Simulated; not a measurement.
In doubt: masses and optical values from hybrid runs of this build are listed as unsure, which bears on the screening that GW takes from such a start.

Rows from a G0W0 calculation on ZrS2/ZrSe2 (heterobilayer) (G0W0 on HSE06, plane waves, PAW; PAW set soft_1; 6×6×1 mesh, 335 empty bands, screening to 45 eV, PAW set soft_1 files), in eV. Spin-orbit coupling is left out.

```tsv
row	Σx	Σc	Vxc	Z
A	-9.72	-3.65	-13.88	0.76
B	-17.56	1.58	-16.18	0.77
C	-9.61	-3.77	-13.98	0.76
D	-17.27	2.18	-15.21	0.74
E	-9.93	-4.35	-14.95	0.76
F	-17.51	1.99	-15.67	0.75
```

**Question.** Which rows are filled states and which are empty ones, and how can one tell?

Filled: B, D and F. Empty: A, C and E. The sign of Σc tells: for a filled state bare exchange, which holds its interaction with itself, lies below Vxc (Σx − Vxc is -1.4 eV or lower here) and screening gives part back as a positive Σc. For an empty state Σx lies above Vxc (+4.2 eV or more) and the Coulomb hole leaves Σc negative.

Measured cost: 8.6 min on 8 threads of Arm Neoverse V1, shared host (G0W0, HSE06, ZrSeS, 6 atoms, k-mesh 6×6×1, cutoff 420 eV, 335 empty bands, screening cutoff 45 eV, contour deformation).

[Paths, hosts, dates, memory and timing lines, banners, echoed tables and standing remarks are left out of the program output.]

[Logs are printed without paths, hosts, clocks, repeated set-up lines and the standing remarks that a program may print on its own settings, such as how far it seeks lower states.]

[Runs of the session that timed out or met a known fault of the program may be left out.]

[Cells called generated may have been cut or substituted from an entry of the Crystallography Open Database or the Materials Project.]

[Hosts, paths, dates, database ids (printed as entryN), source tags and the programs' standing remarks are cut or masked in the printed files.]
